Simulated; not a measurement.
# What other settings do to the phonons of SnPt (model cell, started as zinc blende)

Aim: a phonon run on SnPt (model cell, started as zinc blende) at the usual settings, then tests of other inputs against it.

Program: an electronic-structure code. Level of theory: DFT LDA, scalar-relativistic, plane waves, PAW. Results are calculated unless marked as measured.

Report form: the programs' logs are mostly left out.

The structure was built from a prototype and need not be the compound's stable phase.

## (1) Set-up

The structure is cubic, space group F-43m (No. 216). The conventional cell has a = 5.907 Å, b = 5.907 Å, c = 5.907 Å, α = 90.00°, β = 90.00°, γ = 90.00°. Nearest to Pt lie 4 Sn at 2.56 Å. Nearest to Sn lie 4 Pt at 2.56 Å. Farther neighbours are not listed.

Coordinates:

```cif
data_structure
_symmetry_space_group_name_H-M 'P 1'
_symmetry_Int_Tables_number 1
_cell_length_a 4.1766
_cell_length_b 4.1766
_cell_length_c 4.1766
_cell_angle_alpha 60.000
_cell_angle_beta 60.000
_cell_angle_gamma 60.000
_cell_volume 51.52
loop_
_atom_site_label
_atom_site_type_symbol
_atom_site_fract_x
_atom_site_fract_y
_atom_site_fract_z
_atom_site_occupancy
Pt1 Pt 0.00000 0.00000 0.00000 1
Sn2 Sn 0.25000 0.25000 0.25000 1
```

## (2) Linear response at the zone centre

The cell comes from relaxations at this level that are not shown. The zone centre comes first: it holds the modes that light can see, as far as symmetry allows. No field response is asked, since the mesh shows no gap.

File input.yaml:

```yaml
crystal:
  lattice:
    - [0.0, 2.9533293504, 2.9533293504]
    - [2.9533293504, 0.0, 2.9533293504]
    - [2.9533293504, 2.9533293504, 0.0]
  atoms:
    - { symbol: Pt, position: [0.0, 0.0, 0.0] }
    - { symbol: Sn, position: [0.25, 0.25, 0.25] }
kpoints:
  mp_grid: { grid: [12, 12, 12] }
hamiltonian:
  xc: lda
scf:
  occupations: { method: methfessel_paxton, width: 0.15 }
output:
  eigenvalues: true
phonons:
  method: dfpt
```

Command:

```sh
> dft run input.yaml --threads 4 --pin off --max-ram 7168MiB --backend cpu --events-out ev --progress --plain --runs-dir out
```

It took 14 s on 4 threads of Arm Neoverse V2, shared host; peak memory 0.72 GiB; 53 s of CPU time.

Numbers from this step:

- volume per atom: 25.76 Å³
- gap on the k-mesh: 0 eV
- sum-rule residual before enforcement: 8.73e-5 eV/Å²
- point group: -43m
- highest optical mode at the zone centre (no LO-TO term): 191.2 cm⁻¹
- lowest optical zone-centre mode: 191.2 cm⁻¹

Patterns of degenerate modes are one choice out of their space. The modes at Γ (shares of kinetic energy by element, %):

```csv
mode,frequency (cm⁻¹),symmetry,Pt %,Sn %
1,0.0,acoustic,62,38
2,0.0,acoustic,62,38
3,0.0,acoustic,62,38
4,191.2,T2,38,62
5,191.2,T2,38,62
6,191.2,T2,38,62
```

Displacements in mode 5 (191.2 cm⁻¹), the largest set to 1:
```
Pt1  0.00  0.00 -0.61
Sn2  0.00  0.00  1.00
```

Before it was imposed, the acoustic sum rule was missed by 8.7e-5 eV/Å². Small misses are needed for a sound result but don't prove that mesh and cutoff are converged. The lowest optical mode is real, 191 cm⁻¹.

## (3) The dispersion

Stability and thermal properties need the whole zone. Linear response on a 4×4×4 q mesh gives force constants as far as a supercell of that size would.

Changes to input.yaml since step 2:

```diff
@@ -18 +18,8 @@
   method: dfpt
+  qmesh: [4, 4, 4]
+  temperatures: { t_max: 1000, t_step: 50 }
+  qpath:
+    path:
+      - [[0.0, 0.0, 0.0], [-0.5, -0.5, 0.0], [-0.375, -0.375, 0.25]]
+      - [[-0.375, 0.0, 0.375], [0.0, 0.0, 0.0], [0.0, 0.0, 0.5], [-0.5, -0.25, 0.25], [-0.5, -0.5, 0.0]]
+    npoints: 10
```

Wall time 6.4 min (4 threads); peak memory 3.9 GiB; 25 min of CPU time.

This step gave:

* sum-rule residual before enforcement: 8.88e-5 eV/Å²
* lowest frequency on the path: -22.85 cm⁻¹
* highest frequency on the path or at a solved wavevector: 192.6 cm⁻¹
* lowest mode on the q mesh (acoustic modes at Γ apart): -22.85 cm⁻¹

Frequencies (cm⁻¹) solved at each irreducible wavevector; negative means imaginary. Frequencies by wavevector, by row:

```csv
q in reciprocal lattice units,star,mode 1,mode 2,mode 3,mode 4,mode 5,mode 6
0 0 0,1,0,0,0,191.2,191.2,191.2
0 0 0.25,8,-10.2,-10.2,70.3,189.1,192.5,192.5
0 0 -0.5,4,6.8,6.8,103.3,177.2,191,191
0 0.25 0.25,6,-15.4,-15.4,81.8,186.7,191.7,191.7
0 0.25 -0.5,24,-14.6,-9,112.3,173.5,189.7,190.2
0 0.25 -0.25,12,-13.5,-11.2,101.2,178.4,191.1,191.2
0 -0.5 -0.5,3,-21,-21,123.3,165.7,188.3,188.3
0.25 -0.5 -0.25,6,-22.9,14.3,125.4,166.4,189.1,190.2
```

Symmetry leaves 8 wavevectors to solve. The lowest mode among them, the acoustic zeros apart, lies at q = (0.25, -0.5, -0.25) and is imaginary, 22.9i cm⁻¹, so the energy falls along it.

## (4) Test: field response on

The change under test: field response on. The response to a static field needs a gap. Against the base run the input also has no q mesh and a cap on SCF iterations.

input.yaml, the sections that differ from step 3:

```yaml
scf:
  occupations: { method: methfessel_paxton, width: 0.15 }
  max_iter: 90
phonons:
  method: dfpt
  dielectric: true
  rigid_motions: translations
# crystal, kpoints, hamiltonian, output: as in step 3
```

Wall time 7.5 s (4 threads); peak memory 0.57 GiB.

The run ended with an error after its SCF cycle had converged; no result of it is taken.

The fault put into the input: a field response asked of a metal.

## (5) Test: Gaussian smearing 0.3 eV

The change under test: Gaussian smearing 0.3 eV. Smearing changes how the states near the Fermi level or the gap screen a displacement. Against the base run the input also has a 2×2×2 q mesh.

input.yaml, the sections that differ from step 4:

```yaml
scf:
  occupations: { method: gaussian, width: 0.3 }
phonons:
  method: dfpt
  qmesh: [2, 2, 2]
  temperatures: { t_max: 1000, t_step: 50 }
  qpath:
    path:
      - [[0.0, 0.0, 0.0], [-0.5, -0.5, 0.0], [-0.375, -0.375, 0.25]]
      - [[-0.375, 0.0, 0.375], [0.0, 0.0, 0.0], [0.0, 0.0, 0.5], [-0.5, -0.25, 0.25], [-0.5, -0.5, 0.0]]
    npoints: 10
# crystal, kpoints, hamiltonian, output: as in step 4
```

Wall time 59 s (4 threads); peak memory 1.4 GiB.

Numbers from this step:

```
sum-rule residual before enforcement                    : 8.42e-5 eV/Å²
lowest frequency on the path                            : -21.04 cm⁻¹
highest frequency on the path or at a solved wavevector : 195.1 cm⁻¹
highest optical mode at the zone centre (no LO-TO term) : 192.0 cm⁻¹
lowest optical zone-centre mode                         : 192.0 cm⁻¹
lowest mode on the q mesh (acoustic modes at Γ apart)   : -21.04 cm⁻¹
```

Frequencies (cm⁻¹) solved at each irreducible wavevector; negative means imaginary. Frequencies by wavevector, by row:

```csv
q in reciprocal lattice units,star,mode 1,mode 2,mode 3,mode 4,mode 5,mode 6
0 0 0,1,0,0,0,192,192,192
0 0 -0.5,4,-2.2,-2.2,101.9,177.1,190.7,190.7
0 -0.5 -0.5,3,-21,-21,123.4,167.2,188.3,188.3
```

Patterns of degenerate modes are one choice out of their space. Modes at Γ, with each element's share of the kinetic energy:

```csv
mode,frequency (cm⁻¹),symmetry,Pt %,Sn %
1,0.0,acoustic,62,38
2,0.0,acoustic,62,38
3,0.0,acoustic,62,38
4,192.0,T2,38,62
5,192.0,T2,38,62
6,192.0,T2,38,62
```

With Gaussian smearing 0.3 eV the modes at Γ move by up to 0.9 cm⁻¹.

## (6) Test: a typed displacement of 0.01 Å

The change under test: a typed displacement of 0.01 Å. A short step drowns in force noise and a long one picks up anharmonic terms. Against the base run the input also has finite displacements, to which this key belongs, in place of linear response, in a 2×2×2 supercell.

Changes to input.yaml since step 5:

```diff
@@ -13,3 +13,3 @@
 scf:
-  occupations: { method: gaussian, width: 0.3 }
+  occupations: { method: methfessel_paxton, width: 0.15 }
 output:
@@ -17,4 +17,4 @@
 phonons:
-  method: dfpt
-  qmesh: [2, 2, 2]
+  method: fd
+  supercell: [2, 2, 2]
   temperatures: { t_max: 1000, t_step: 50 }
@@ -25 +25,2 @@
     npoints: 10
+  amplitude: 0.01
```

The job ended after 2.2 min (4 threads; peak memory 3 GiB).

The run was cut off at the time limit after its SCF cycle had converged; no result of it is taken.

The program's message: “Warning: rende”

## (7) Outcome

- highest optical mode at the zone centre (no LO-TO term), base: 191 cm⁻¹
- lowest optical zone-centre mode, base: 191 cm⁻¹
- highest optical mode at the zone centre (no LO-TO term), Gaussian smearing 0.3 eV: 192 cm⁻¹
- lowest optical zone-centre mode, Gaussian smearing 0.3 eV: 192 cm⁻¹

What this shows: With field response on the run ended with an error: a field response asked of a metal. With Gaussian smearing 0.3 eV the modes at Γ move by up to 0.9 cm⁻¹. With a typed displacement of 0.01 Å the run was stopped at its time limit after 131 s, which says nothing on the setting. The base run itself has imaginary modes: it ran to its end, but the structure is not a minimum. With no gap, or one that is small against the smearing, the frequencies hang on the k mesh and the smearing, most of all near Kohn anomalies. Spin-orbit coupling is left out, which can matter for the heavy elements here. The starting cell was built on a prototype and not taken from a measurement, so the phase need not exist. These are harmonic frequencies at zero temperature: anharmonic shifts, linewidths and thermal expansion are left out.

[Logs are printed without paths, hosts, clocks, repeated set-up lines and the standing remarks that a program may print on its own settings, such as how far it seeks lower states.]

[Hosts, paths, dates, database ids (printed as entryN), source tags and the programs' standing remarks are cut or masked in the printed files.]
